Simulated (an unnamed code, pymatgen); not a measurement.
# NaScBr3: calculated diffraction lines

Space group Pm-3m (no. 221), a = 5.3865 Å.

| site | atom | x | y | z |
| --- | --- | --- | --- | --- |
| 3c | Br | 1/2 | 1/2 | 0 |
| 1b | Sc | 1/2 | 1/2 | 1/2 |
| 1a | Na | 0 | 0 | 0 |

A made-up structure: cell and coordinates come from a PBE relaxation of a made-up starting structure.

Give the powder pattern for Cu Kα (mean) X-rays, λ = 1.54184 Å, 2θ from 10° to 80° (lines of intensity 1 or more; isotropic B of 1.04 Å² (Br), 1.34 Å² (Sc) and 1.95 Å² (Na)).

| 2θ (°) | d (Å) | I | hkl |
| --- | --- | --- | --- |
| 16.457 | 5.3865 | 64.8 | 100 |
| 28.706 | 3.1099 | 100.0 | 111 |
| 33.266 | 2.6932 | 96.5 | 200 |
| 37.329 | 2.4089 | 29.1 | 210 |
| 47.758 | 1.9044 | 62.0 | 220 |
| 50.854 | 1.7955 | 13.5 | 221, 300 |
| 56.677 | 1.6241 | 36.9 | 311 |
| 59.443 | 1.5549 | 19.4 | 222 |
| 62.133 | 1.4939 | 5.4 | 320 |
| 69.847 | 1.3466 | 8.2 | 400 |
| 72.329 | 1.3064 | 6.5 | 410, 322 |
| 77.196 | 1.2357 | 12.9 | 331 |
| 79.592 | 1.2045 | 21.1 | 420 |

The strongest lines are 111 at 28.71°, 200 at 33.27° and 100 at 16.46°. These are simulated lines (pymatgen; kinematic powder X-ray diffraction, neutral independent atoms without anomalous dispersion, Lorentz-polarisation factor of an unpolarised beam without monochromator).

Intensity goes as |F|² × multiplicity × Lorentz-polarisation factor, with F = Σ f exp(−B s²) × Σ exp 2πi(hx + ky + lz) over the elements, s = sin θ/λ (f in electrons):

| hkl | s (Å⁻¹) | Br: f·T × phase sum | Sc: f·T × phase sum | Na: f·T × phase sum | abs F | m | LP | I |
| --- | --- | --- | --- | --- | --- | --- | --- | --- |
| 111 | 0.161 | 28.79 × (3.00) | 15.77 × (-1.00) | 8.45 × (1.00) | 79.0 | 8 | 29.7 | 100.0 |
| 420 | 0.415 | 17.09 × (3.00) | 7.97 × (1.00) | 3.79 × (1.00) | 63.0 | 24 | 3.3 | 21.1 |
| 331 | 0.405 | 17.47 × (3.00) | 8.22 × (-1.00) | 3.96 × (1.00) | 48.2 | 24 | 3.4 | 12.9 |

For 111, |F| is 71 % of what all atoms in phase would give; for 331 it is 75 %.

Give the powder pattern for neutrons of λ = 2.52 Å, 2θ from 5° to 150° (lines of intensity 0.1 or more; no thermal factor).

| 2θ (°) | d (Å) | I | hkl |
| --- | --- | --- | --- |
| 27.056 | 5.3865 | 55.9 | 100 |
| 38.636 | 3.8088 | 20.1 | 110 |
| 47.802 | 3.1099 | 15.2 | 111 |
| 55.788 | 2.6932 | 84.8 | 200 |
| 63.075 | 2.4089 | 51.0 | 210 |
| 69.917 | 2.1990 | 15.4 | 211 |
| 82.847 | 1.9044 | 100.0 | 220 |
| 89.136 | 1.7955 | 42.4 | 221, 300 |
| 95.414 | 1.7034 | 11.3 | 310 |
| 101.759 | 1.6241 | 18.0 | 311 |
| 108.254 | 1.5549 | 56.9 | 222 |
| 115.003 | 1.4939 | 31.1 | 320 |
| 122.148 | 1.4396 | 22.4 | 321 |
| 138.675 | 1.3466 | 53.1 | 400 |
| 149.362 | 1.3064 | 96.8 | 410, 322 |

The strongest lines are 220 at 82.85°, 410+322 at 149.36° and 200 at 55.79°. Calculated with pymatgen: kinematic powder neutron diffraction, constant wavelength, bound coherent scattering lengths of natural elements, Lorentz factor 1/(sin² θ cos θ), nuclear scattering alone.

Scattering powers: Br Z = 35, b = 6.795 fm, Sc Z = 21, b = 12.29 fm and Na Z = 11, b = 3.63 fm.

Wall times of the underlying runs (NaScBr3), all on 4 threads of Arm Neoverse V2, shared host:

| program | run | level | atoms | k-mesh | cutoff | wall time |
| --- | --- | --- | --- | --- | --- | --- |
| pymatgen | X-ray powder pattern | – | – | – | – | 1.1 s |
| pymatgen | neutron powder pattern | – | – | – | – | 1.1 s |
| unnamed code | cell relaxation | PBE | 5 | 5×5×5 | 420 eV | 2.6 s |

[A formula made up here can match a known compound.]
